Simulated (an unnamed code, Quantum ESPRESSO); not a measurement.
# Evanescent states of PbF2, fluorite type, lattice constant set to 5.909 Å, part 3 of 3

Aim: how fast states decay in the gap of PbF2, fluorite type, lattice constant set to 5.909 Å.

Quantum ESPRESSO 7.5; plane-wave DFT, LDA, GBRV ultrasoft pseudopotentials; cross-check by the unnamed code with PAW datasets.

So far. Step 2 (Self-consistent run): The run needed 11 iterations to bring the estimated error under 1e-09 Ry.

## (4) Complex bands with pwcond.x, with epsproj = 0.001

Level of this step: complex band structure by pwcond; plane-wave DFT, LDA, GBRV ultrasoft pseudopotentials (Quantum ESPRESSO).

How much does a setting matter? One run is repeated with a change.

File cbs.w.in:

```
&inputcond
  outdir = './out'
  prefixl = 'scf'
  band_file = 'cbs.w'
  ikind = 0
  ewind = 4.0
  epsproj = 0.001
  nz1 = 7
  energy0 = 9.9
  denergy = -0.3
/
4
  0.00000000 0.00000000 1.00000000
  0.50000000 0.00000000 1.00000000
  0.50000000 0.50000000 1.00000000
  0.25000000 0.00000000 1.00000000
41
```

Launch:

```bash
$ OMP_NUM_THREADS=1 mpirun -n 2 pwcond.x -in cbs.w.in > cbs.w.out
```

Numbers of over 12 decimals in the logs are rounded to 6 here.

The program printed:

```text
[banner, memory and clock lines left out]
Program PWCOND v.7.5 starts
[citation notice left out]

[...]
./out/scf.save/

[...]
negative rho (up, down):  2.611E-02 0.000E+00
     Reading collected, re-writing distributed wavefunctions

===== INPUT FILE containing the left lead =====

     GEOMETRY:

     lattice parameter (alat)  =       7.8958  a.u.
     the volume                =     696.1592 (a.u.)^3
     the cross section         =      62.3442 (a.u.)^2
     l of the unit cell        =       1.4142 (alat)
     number of atoms/cell      =            6
     number of atomic types    =            2

     crystal axes: (cart. coord. in units of alat)
               a(1) = (  1.0000  0.0000  0.0000 )
               a(2) = (  0.0000  1.0000  0.0000 )
               a(3) = (  0.0000  0.0000  1.4142 )

   Cartesian axes

     site n.     atom                  positions (alat units)
          1        Pb     tau(  1)=(  0.0000  0.0000  1.4142  )
          2        F      tau(  2)=(  0.5000  0.0000  0.3536  )
          3        F      tau(  3)=(  0.0000  0.5000  0.3536  )
          4        Pb     tau(  4)=(  0.5000  0.5000  0.7071  )
          5        F      tau(  5)=(  0.5000  0.0000  1.0607  )
          6        F      tau(  6)=(  0.0000  0.5000  1.0607  )

     nr1s                      =           32
     nr2s                      =           32
     nr3s                      =           45
     nr1sx                     =           32
     nr2sx                     =           32
     nr3sx                     =           45
     nr1                       =           36
     nr2                       =           36
     nr3                       =           54
     nr1x                      =           36
     nr2x                      =           36
     nr3x                      =           54

 _______________________________
  Radii of nonlocal spheres:

     type       ibeta     ang. mom.          radius (alat units)
       Pb         1         0                    0.2943
       Pb         2         0                    0.2943
       Pb         3         1                    0.2943
       Pb         4         1                    0.2943
       Pb         5         2                    0.2943
       Pb         6         2                    0.2943
       F          1         0                    0.1788
       F          2         0                    0.1788
       F          3         1                    0.1788
       F          4         1                    0.1788
----- General information -----

----- Complex band structure calculation -----

     nrx                       =           32
     nry                       =           32
     nz1                       =            7

     energy0               =         9.9E+00
     denergy               =        -3.0E-01
     nenergy               =         41
     ecut2d                =         4.0E+01
     ewind                 =         4.0E+00
     epsproj               =         1.0E-03

     number of k_|| points=    4
                       cryst. coord.
        k(    1) = (   0.0000000   0.0000000), wk =   0.2500000
        k(    2) = (   0.5000000   0.0000000), wk =   0.2500000
        k(    3) = (   0.5000000   0.5000000), wk =   0.2500000
        k(    4) = (   0.2500000   0.0000000), wk =   0.2500000
----- Information about left lead -----

     nocros                   =           18
     noins                    =           50
     norb                     =           86
     norbf                    =           86
     nrz                      =           45

      iorb      type   ibeta   ang. mom.   m       position (alat)
        1        1       1        0        1   taunew(   1)=(  0.0000  0.0000  0.0000)
        2        1       2        0        1   taunew(   2)=(  0.0000  0.0000  0.0000)
[...]
86        1       6        2        5   taunew(  86)=(  0.0000  0.0000  1.4142)
 ngper, shell number =          193          29
 ngper, n2d =          193          89
---  E-Ef =    9.9000000  k =    0.0000000   0.0000000
---  ie =          1  ik =          1
 Nchannels of the left tip =            2
 Right moving states:
   k1(2pi/a)   k2(2pi/a)   E-Ef (eV)
   0.0317662   0.0000003   9.9000000
   0.3546706   0.0000000   9.9000000
 Left moving states:
   k1(2pi/a)   k2(2pi/a)   E-Ef (eV)
  -0.0317662   0.0000003   9.9000000
  -0.3546706   0.0000000   9.9000000

---  E-Ef =    9.6000000  k =    0.0000000   0.0000000
---  ie =          2  ik =          1
 Nchannels of the left tip =            1
 Right moving states:
   k1(2pi/a)   k2(2pi/a)   E-Ef (eV)
   0.3066427   0.0000000   9.6000000
 Left moving states:
   k1(2pi/a)   k2(2pi/a)   E-Ef (eV)
  -0.3066427   0.0000000   9.6000000
[... further energies and points left out ...]
---  E-Ef =   -1.8000000  k =    0.2500000   0.0000000
---  ie =         40  ik =          4
 Nchannels of the left tip =            2
 Right moving states:
   k1(2pi/a)   k2(2pi/a)   E-Ef (eV)
  -0.2817727   0.0000000  -1.8000000
  -0.3544162   0.0000000  -1.8000000
 Left moving states:
   k1(2pi/a)   k2(2pi/a)   E-Ef (eV)
   0.2817727   0.0000000  -1.8000000
   0.3544162   0.0000000  -1.8000000

---  E-Ef =   -2.1000000  k =    0.2500000   0.0000000
---  ie =         41  ik =          4
 Nchannels of the left tip =            4
 Right moving states:
   k1(2pi/a)   k2(2pi/a)   E-Ef (eV)
  -0.0594945  -0.0000000  -2.1000000
   0.2068829   0.0000000  -2.1000000
  -0.2611332   0.0000000  -2.1000000
   0.4984136   0.0000000  -2.1000000
 Left moving states:
   k1(2pi/a)   k2(2pi/a)   E-Ef (eV)
   0.0594945  -0.0000000  -2.1000000
  -0.2068829   0.0000000  -2.1000000
   0.2611332   0.0000000  -2.1000000
  -0.4984136  -0.0000000  -2.1000000

[...]
```

The changed values were drawn from a wide range, not chosen for quality; the comparison shows what they did here together.

Beside the run it was changed from:

| quantity | this run | unchanged run | difference |
| --- | --- | --- | --- |
| peak of the smallest κ at the zone centre (Å⁻¹) | 0.642 | 0.642 | 0 |
| peak of the smallest κ at (1/2, 0) (Å⁻¹) | 0.765 | 0.765 | 0 |
| peak of the smallest κ at (1/2, 1/2) (Å⁻¹) | 0.437 | 0.438 | -0.0010 |

The physical values in this table move by up to 0.23 %.

## (5) Cross-check with the unnamed code

A second code with its own PAW datasets, on the same atoms.

Level of this step: plane-wave DFT, LDA, unnamed-code PAW (unnamed code).

File input.yaml:

```yaml
crystal:
  lattice:
    - [4.17829397, 0.0, 0.0]
    - [0.0, 4.17829397, 0.0]
    - [0.0, 0.0, 5.909]
  atoms:
    - { symbol: Pb, position: [0.0, 0.0, 0.0] }
    - { symbol: F, position: [0.5, 0.0, 0.25] }
    - { symbol: F, position: [0.0, 0.5, 0.25] }
    - { symbol: Pb, position: [0.5, 0.5, 0.5] }
    - { symbol: F, position: [0.5, 0.0, 0.75] }
    - { symbol: F, position: [0.0, 0.5, 0.75] }
kpoints:
  mp_grid: { grid: [6, 6, 6] }
hamiltonian:
  xc: lda
scf:
  occupations: { method: fixed }
  convergence: { dr2_threshold: 1.0e-09 }
output:
  transmission:
    leads: [[0, 0]]
    kpoints: [[0, 0], [0.5, 0], [0.5, 0.5], [0.25, 0]]
    e_range: [-2.1, 9.9]
    de: 0.3
```

Launch:

```bash
$ dft run input.yaml --threads 2 --pin off --max-ram 4096MiB --backend cpu --events-out ev --progress --plain --runs-dir out
```

The program printed:

```text
Engine: dft, x86_64-unknown-linux-gnu
Pseudopotentials: kind: paw
Pseudopotential: Pb, paw, valence charge 14, recommended cutoff 420 eV (normal), Pb.paw
Pseudopotential: F, paw, valence charge 7, recommended cutoff 420 eV (normal), F.paw
Functional definition: SPW92
  exchange = slater_x
  correlation = pw_c
Crystal: 6 atoms, lattice volume = 103.160 Å³
Basis set: ecut = 420 eV, 1963 PW (Γ)
Bands: 34, of which v1, the nominal top of the filled ones, is band 28 counted from 1 (27 counted from 0)
Symmetry: 32 space group operations
Space group: Fm-3m (ITA 225), of the structure as read, at distance tolerance 4.7e-5 Å
k-points: 40 of 216
Non-local potential: Pb, projectors of the file, l = 0: 2, l = 1: 2, l = 2: 2, l = 3: 2
Non-local potential: F, projectors of the file, l = 0: 2, l = 1: 2, l = 2: 1
PAW form: soft (Blöchl's): semilocal exchange-correlation on the pseudo side does not see the compensation charge
PAW frozen core: Pb, regenerated for the run's functional, and the local potential with it (the file was generated under x = pbe(κ = 0.804, μ = 0.219515), c = pbe(β = 0.066725))
PAW frozen core: F, regenerated for the run's functional, and the local potential with it (the file was generated under x = pbe(κ = 0.804, μ = 0.219515), c = pbe(β = 0.066725))
PAW one-centre angular grid: Pb, 590 points (default); XC on 64 Gauss nodes
PAW one-centre angular grid: F, 110 points (default); XC on 64 Gauss nodes
Initial density: superposition of atomic densities (neutral atoms: chi_scale 0, normalization atom), corrected by the library's trained network
Initial wavefunctions: pseudopotential atomic-orbital guess
Functional: x = slater, c = lda
SCF iter   1: F=—  HF=-26382.546337 eV  |F-HF|=—  |Δ(HF+E_count)|=         —  Δρ=1.94e-2  dr2=2.98e-1  ethr=1.77e-3  ⟨swp⟩=5.1  Hψ=4675  notcnv=0  defer=150
preconditioner: auto → Resta (q_TF=auto, 2.464 Å⁻¹)  ε∞=4.0  [insulator: Δε(μ)=4.041 eV  Ē_g=15.702 eV  n_scr=28 (ndim 8)  ℏωp=27.4 eV  f_vac=0.127  ε∞_Penn≈4.0]
SCF iter   2: F=—  HF=-26382.473216 eV  |F-HF|=—  |Δ(HF+E_count)|=   7.31e-2  Δρ=6.42e-3  dr2=1.55e-2  ethr=5.33e-4  ⟨swp⟩=2.1  Hψ=2510  notcnv=0  defer=153
SCF iter   3: F=—  HF=-26382.468637 eV  |F-HF|=—  |Δ(HF+E_count)|=   4.58e-3  Δρ=1.88e-3  dr2=2.38e-3  ethr=2.77e-5  ⟨swp⟩=2.0  Hψ=2256  notcnv=0  defer=156
SCF iter   4: F=—  HF=-26382.467843 eV  |F-HF|=—  |Δ(HF+E_count)|=   7.94e-4  Δρ=3.58e-4  dr2=1.41e-4  ethr=4.25e-6  ⟨swp⟩=2.0  Hψ=2336  notcnv=0  defer=156
SCF iter   5: F=—  HF=-26382.467835 eV  |F-HF|=—  |Δ(HF+E_count)|=   7.49e-6  Δρ=5.95e-5  dr2=5.82e-6  ethr=2.52e-7  ⟨swp⟩=2.2  Hψ=1767  notcnv=0  defer=121
SCF iter   6: F=—  HF=-26382.467830 eV  |F-HF|=—  |Δ(HF+E_count)|=   5.02e-6  Δρ=1.73e-5  dr2=5.87e-7  ethr=1.04e-8  ⟨swp⟩=2.0  Hψ=1850  notcnv=0  defer=83
SCF iter   7: F=—  HF=-26382.467836 eV  |F-HF|=—  |Δ(HF+E_count)|=   6.10e-6  Δρ=3.13e-6  dr2=8.54e-9  ethr=1.05e-9  ⟨swp⟩=2.5  Hψ=1837  notcnv=0  defer=72
SCF iter   8: F=-26382.467836 eV  HF=-26382.467836 eV  |F-HF|=8.37e-11  |Δ(HF+E_count)|=   1.64e-8  Δρ=3.17e-7  dr2=4.52e-11  ethr=1.79e-12  ⟨swp⟩=8.8  Hψ=4666  notcnv=0
SCF 1 converged in 8 iterations: F = -26382.467836 eV  dr2 = 4.52e-11
  greatest PAW one-centre occupation: 0.984 electrons in one spin orbital (limit 2), on the Pb atom at site 3 (counted from 0), in its partial waves of l = 2
transmission: 12 of 48 steps passed
transmission: 24 of 48 steps passed
transmission: 36 of 48 steps passed
transmission: 48 of 48 steps passed
SCF converged after 8 iterations
Free energy (F): -26382.467836 eV
Harris-Foulkes:  -26382.467836 eV  (|F-HF|=8.37e-11)
Internal energy: -26382.467836 eV  (E = F + TS)
E sigma→0 (E₀):  -26382.467836 eV
Fermi energy:    4.688333 eV
--- Per-component energies (eV) ---
  E_band       = -260.011043
  E_kinetic    = 1390.041636
  E_local      = -4487.837685  (includes V_loc(G=0)·N_el)
  E_nonlocal   = 1011.308568
  E_hartree    = 1711.556016
  E_xc         = -751.337482
  E_vxc        = -671.757647  (∫ρ·V_xc dr)
  E_paw        = -20945.378396  (= ΣΔE_a)
  E_vpaw       = -924.885812  (= ΣTr[D̂ρ^β])
  E_aug_tail   = 0.008023  (compensation charges beyond the density's cutoff)
  E_ewald      = -4311.126096
  E_core_change = 0.297580  (= ΣΔE_core)
  E_smearing   = -0.000000  (= −TS)
  E_closure    = 0.000000  (closes the sum)
  Σ components = -26382.467836   (vs F -26382.467836, Δ=0.00e0)
--- Band table (eV; the first three rows and the last of 40) ---
  k-point 0: bands = [... 24 lower, 3.1033, 3.1070, 3.1070, 4.5298, 8.9502, 11.3024, 11.3024, 11.3024, ... 2 higher]
  k-point 1: bands = [... 24 lower, 3.0326, 3.0841, 3.0841, 4.4237, 8.9845, 10.9039, 11.3959, 11.3959, ... 2 higher]
  k-point 2: bands = [... 24 lower, 3.0194, 3.0194, 3.2304, 4.1250, 9.1556, 10.1773, 11.6402, 11.6402, ... 2 higher]
  k-point 39: bands = [... 24 lower, 3.1709, 3.1709, 4.6883, 4.6883, 10.6257, 10.6257, 10.6257, 10.6257, ... 2 higher]
--- Transmission ---
  basis      : 145 plane waves across, 12 finite elements along
  points     : 4, as listed
  energies   : 41 from -2.100000 to 9.900000 eV about the Fermi level, 0.300000 eV apart; the leads are filled to 2.130958 eV, and channels, transmission and decay are at 2.100000 eV
  crystal 0  : F4Pb2, at the sites [0, 0], period 5.9090 Å: whole cells are its period
    offset         : up to 0.0000 Å between an atom of the period and one for which it stands
    channels       : 0.000000e0 a spin
    conductance    : none, the energies end too early or step too widely for 300 K: set another output.transmission.e_range or a lower de, or, where they end at an eighth of basis.ecutwfc, a higher one
    slowest decay  : 0.4197 /Å at (0.5000, 0.5000)
```

Run time: 15 s. Hardware: 2 threads; peak memory 0.58 GiB.

Read from the output:

```
free energy                                      : -26382.4678 eV
gap by band count                                : 4.262 eV
symmetry operations                              : 32
slowest decay at the grid energy nearest mid-gap : 0.4197 Å⁻¹
peak of the smallest κ at the zone centre        : 0.6425 Å⁻¹
peak of the smallest κ at (1/2, 0)               : 0.7645 Å⁻¹
peak of the smallest κ at (1/2, 1/2)             : 0.4396 Å⁻¹
peak of the smallest κ at (1/4, 0)               : 0.7022 Å⁻¹
valence top, on the run's zero                   : 4.688 eV
```

K across = (0, 0) in the cell's reciprocal vectors; values within 0.0025 1/Å of each other count once, columns are sorted by size at each energy, a dash where no further value was kept. Im kz of the slowest decaying states against energy, zero at the highest filled level of the SCF mesh:

| energy (eV) | decay 1 (Å⁻¹) | decay 2 (Å⁻¹) | decay 3 (Å⁻¹) |
| --- | --- | --- | --- |
| -2.10 | 0.111 | 0.167 | 0.702 |
| -1.80 | 0.623 | 1.28 | 1.30 |
| -1.20 | 0.381 | 0.628 | 0.645 |
| -0.90 | 0.483 | 0.668 | 0.777 |
| -0.30 | 0.608 | 0.707 | 0.946 |
| 0.00 | 0.213 | 0.651 | 0.721 |
| 0.30 | 0.356 | 0.685 | 0.732 |
| 0.90 | 0.566 | 0.727 | 0.738 |
| 1.20 | 0.643 | 0.750 | 0.759 |
| 1.50 | 0.633 | 0.752 | 0.776 |
| 2.10 | 0.600 | 0.747 | 0.803 |
| 2.40 | 0.576 | 0.742 | 0.813 |
| 3.00 | 0.516 | 0.725 | 0.829 |
| 3.30 | 0.476 | 0.713 | 0.834 |
| 3.60 | 0.427 | 0.698 | 0.838 |
| 4.20 | 0.240 | 0.660 | 0.843 |
| 4.50 | 0.371 | 0.635 | 0.844 |
| 4.80 | 0.405 | 0.606 | 0.843 |
| 5.40 | 0.420 | 0.529 | 0.840 |
| 5.70 | 0.416 | 0.476 | 0.837 |
| 6.30 | 0.303 | 0.394 | 0.828 |
| 6.60 | 0.0669 | 0.377 | 0.822 |
| 6.90 | 0.129 | 0.355 | 0.815 |
| 7.50 | 0.196 | 0.296 | 0.799 |
| 7.80 | 0.0341 | 0.210 | 0.256 |
| 8.10 | 0.203 | 0.217 | 0.372 |
| 8.70 | 0.212 | 0.640 | 0.756 |
| 9.00 | 0.202 | 0.743 | 0.751 |
| 9.60 | 0.162 | 0.713 | 0.969 |
| 9.90 | 0.127 | 0.696 | 0.959 |

K across = (0, 0) in the cell's reciprocal vectors. The Re kz of states that move upwards by energy, zero at the highest filled level of the SCF mesh:

| energy (eV) | channel 1 (Å⁻¹) | channel 2 (Å⁻¹) | channel 3 = channel 4 (Å⁻¹) |
| --- | --- | --- | --- |
| -2.10 | 0.520 | - | - |
| -1.50 | 0.338 | - | - |
| -0.90 | -0.497 | - | - |
| -0.30 | -0.204 | - | - |
| 0.00 | - | - | - |
| 0.30 | - | - | - |
| 0.90 | - | - | - |
| 1.20 | - | - | - |
| 1.80 | - | - | - |
| 2.40 | - | - | - |
| 3.00 | - | - | - |
| 3.60 | - | - | - |
| 4.20 | - | - | - |
| 4.80 | 0.509 | - | - |
| 5.40 | -0.377 | - | - |
| 6.00 | -0.231 | - | - |
| 6.60 | -0.0304 | - | - |
| 6.90 | 0.323 | 0.323 | - |
| 7.50 | -0.384 | -0.384 | - |
| 8.10 | - | - | - |
| 8.70 | 0.111 | - | - |
| 9.30 | 0.271 | - | - |
| 9.90 | 0.378 | - | - |

K across = (1/2, 0) in the cell's reciprocal vectors; values within 0.0025 1/Å of each other count once, columns are sorted by size at each energy, a dash where no further value was kept. Im kz of the slowest decaying states against energy, zero at the highest filled level of the SCF mesh:

| energy (eV) | decay 1 (Å⁻¹) | decay 2 (Å⁻¹) | decay 3 (Å⁻¹) |
| --- | --- | --- | --- |
| -2.10 | 0.526 | - | - |
| -1.50 | 0.195 | 0.615 | 0.634 |
| -0.90 | 0.312 | 0.665 | 0.781 |
| -0.30 | 0.152 | 0.699 | 0.865 |
| 0.00 | 0.125 | 0.714 | 0.894 |
| 0.30 | 0.401 | 0.727 | 0.918 |
| 0.90 | 0.603 | 0.750 | 0.953 |
| 1.20 | 0.664 | 0.761 | 0.966 |
| 1.80 | 0.743 | 0.780 | 0.983 |
| 2.40 | 0.764 | 0.798 | 0.992 |
| 3.00 | 0.719 | 0.815 | 0.993 |
| 3.60 | 0.615 | 0.827 | 0.988 |
| 4.20 | 0.457 | 0.831 | 0.976 |
| 4.80 | 0.140 | 0.826 | 0.956 |
| 5.40 | 0.104 | 0.812 | 0.927 |
| 6.00 | 0.188 | 0.791 | 0.884 |
| 6.60 | 0.0515 | 0.762 | 0.815 |
| 6.90 | 0.745 | 0.757 | 1.33 |
| 7.50 | 0.320 | 0.706 | 1.29 |
| 8.10 | 0.250 | 0.658 | 0.772 |
| 8.70 | 0.334 | 0.601 | 0.930 |
| 9.30 | 0.381 | 0.532 | 1.05 |
| 9.90 | 0.409 | 0.447 | 1.14 |

K across = (1/2, 1/2) in the cell's reciprocal vectors; values within 0.0025 1/Å of each other count once, columns are sorted by size at each energy, a dash where no further value was kept. The Im kz of the slowest decaying states by energy, zero at the highest filled level of the SCF mesh:

| energy (eV) | decay 1 (Å⁻¹) | decay 2 (Å⁻¹) | decay 3 (Å⁻¹) |
| --- | --- | --- | --- |
| -2.10 | 0.530 | 0.932 | - |
| -1.80 | 0.531 | 0.627 | - |
| -1.50 | 0.114 | 0.244 | 0.524 |
| -1.20 | 0.235 | 0.505 | 0.823 |
| -0.90 | 0.301 | 0.470 | 1.02 |
| -0.60 | 0.346 | 0.410 | 1.14 |
| -0.30 | 0.275 | 0.378 | 1.23 |
| 0.00 | 0.0223 | 0.402 | 1.29 |
| 0.30 | 0.396 | 0.419 | 1.35 |
| 0.60 | 0.431 | 0.508 | 1.40 |
| 0.90 | 0.438 | 0.582 | 1.44 |
| 1.20 | 0.440 | 0.638 | 1.43 |
| 1.50 | 0.437 | 0.684 | 1.42 |
| 1.80 | 0.431 | 0.724 | 1.40 |
| 2.10 | 0.420 | 0.760 | 1.38 |
| 2.40 | 0.404 | 0.793 | 1.37 |
| 2.70 | 0.383 | 0.823 | 1.35 |
| 3.00 | 0.355 | 0.853 | 1.31 |
| 3.30 | 0.320 | 0.881 | 1.27 |
| 3.60 | 0.273 | 0.910 | 1.22 |
| 4.20 | 0.0880 | 0.966 | 1.12 |
| 4.50 | 0.993 | 1.07 | 1.25 |
| 4.80 | 0.996 | 1.04 | 1.24 |
| 5.10 | 0.941 | 1.06 | 1.22 |
| 5.40 | 0.873 | 1.09 | 1.20 |
| 5.70 | 0.799 | 1.12 | 1.19 |
| 6.00 | 0.718 | 1.15 | 1.17 |
| 6.30 | 0.629 | 1.16 | 1.18 |
| 6.60 | 0.527 | 1.15 | 1.21 |
| 6.90 | 0.401 | 1.13 | 1.24 |
| 7.20 | 0.210 | 1.12 | 1.26 |
| 7.50 | 1.10 | 1.29 | 1.38 |
| 8.10 | 0.125 | 0.169 | 1.07 |
| 8.40 | 0.0982 | 0.231 | 1.06 |
| 8.70 | 0.273 | 1.04 | 1.30 |
| 9.00 | 0.304 | 1.03 | 1.28 |
| 9.30 | 0.327 | 1.02 | 1.26 |
| 9.60 | 0.344 | 1.00 | 1.23 |
| 9.90 | 0.0569 | 0.357 | 0.985 |

K across = (1/4, 0) in the cell's reciprocal vectors; values within 0.0025 1/Å of each other count once, columns are sorted by size at each energy, a dash where no further value was kept. The Im kz of the slowest decaying states by energy, zero at the highest filled level of the SCF mesh:

| energy (eV) | decay 1 (Å⁻¹) | decay 2 (Å⁻¹) | decay 3 (Å⁻¹) |
| --- | --- | --- | --- |
| -2.10 | 0.127 | 0.559 | 0.600 |
| -1.80 | 0.0904 | 0.438 | 0.590 |
| -1.20 | 0.0197 | 0.339 | 0.639 |
| -0.90 | 0.422 | 0.660 | 0.693 |
| -0.30 | 0.498 | 0.694 | 0.754 |
| 0.00 | 0.182 | 0.474 | 0.708 |
| 0.30 | 0.498 | 0.719 | 0.778 |
| 0.90 | 0.642 | 0.736 | 0.770 |
| 1.20 | 0.677 | 0.742 | 0.768 |
| 1.50 | 0.696 | 0.746 | 0.768 |
| 2.10 | 0.698 | 0.750 | 0.773 |
| 2.40 | 0.686 | 0.750 | 0.774 |
| 3.00 | 0.640 | 0.746 | 0.775 |
| 3.30 | 0.607 | 0.743 | 0.774 |
| 3.60 | 0.567 | 0.738 | 0.772 |
| 4.20 | 0.454 | 0.726 | 0.743 |
| 4.50 | 0.370 | 0.719 | 0.723 |
| 4.80 | 0.235 | 0.698 | 0.712 |
| 5.40 | 0.185 | 0.635 | 0.695 |
| 5.70 | 0.160 | 0.225 | 0.592 |
| 6.30 | 0.165 | 0.265 | 0.464 |
| 6.60 | 0.233 | 0.355 | 0.636 |
| 6.90 | 0.0442 | 0.115 | 0.604 |
| 7.50 | 0.314 | 0.522 | 0.642 |
| 7.80 | 0.0910 | 0.417 | 0.474 |
| 8.10 | 0.424 | 0.446 | 0.490 |
| 8.70 | 0.313 | 0.594 | 0.786 |
| 9.00 | 0.245 | 0.575 | 0.633 |
| 9.60 | 0.531 | 0.691 | 1.04 |
| 9.90 | 0.503 | 0.712 | 1.09 |

## (6) The arithmetic

T falls as exp(−2κd). With κ = 0.417 1/Å, 10 Å of barrier pass exp(−2 × 0.417 × 10) = 2.4e-4 of that channel, interfaces aside.

## (7) Outcome

| Quantity | Value |
| --- | --- |
| gap on the SCF mesh | 4.25 eV |
| smallest κ at mid-gap among the four k points, at (1/2, 1/2) | 0.417 Å⁻¹ |
| peak of the smallest κ in the stop band at the zone centre | 0.642 Å⁻¹ |
| peak of the smallest κ in the stop band at (1/2, 0) | 0.765 Å⁻¹ |
| peak of the smallest κ in the stop band at (1/2, 1/2) | 0.438 Å⁻¹ |
| peak of the smallest κ in the stop band at (1/4, 0) | 0.702 Å⁻¹ |
| energy of the peak at the zone centre, over the highest filled level | 1.20 eV |
| peak at the zone centre by the unnamed code | 0.643 Å⁻¹ |

**Reading.** With a gap of 4.25 eV on the mesh, the smallest κ at mid-gap among the four k points, at (1/2, 1/2) is 0.417 Å⁻¹ (LDA, GBRV ultrasoft). For a barrier with the Fermi level at mid-gap the slowest state found, at (1/2, 1/2), loses a factor of ten in probability every 2.8 Å or so. Stop bands away from the zone centre are mostly wider than the gap, so their peaks can lie above the conduction bottom. The X valleys along [100] and [010] project onto (1/2, 1/2) in this cell. At the zone centre pwcond's peak is 0.642 and the unnamed code's 0.643 1/Å, 0 % apart. The cell is the a/√2 one, turned by 45°, with two primitive cells, so X along [001] folds onto kz = 0. A semilocal gap is too small, often by a third to a half and by more in narrow-gap crystals, so real barriers decay faster. Spin-orbit coupling is left out; depending on the atoms that carry the levels of interest, it can split and shift them by tenths of an eV to an eV or more.

[Logs are printed without paths, hosts, clocks, repeated set-up lines and the standing remarks that a program may print on its own settings, such as how far it seeks lower states.]

[Hosts, paths, dates, database ids (printed as entryN), source tags and the programs' standing remarks are cut or masked in the printed files.]

[Maps of the electrostatic potential energy from the unnamed code leave out the sawtooth potential of an applied field or a dipole correction, so their vacuum need not be flat; planar profiles and work functions include it.]
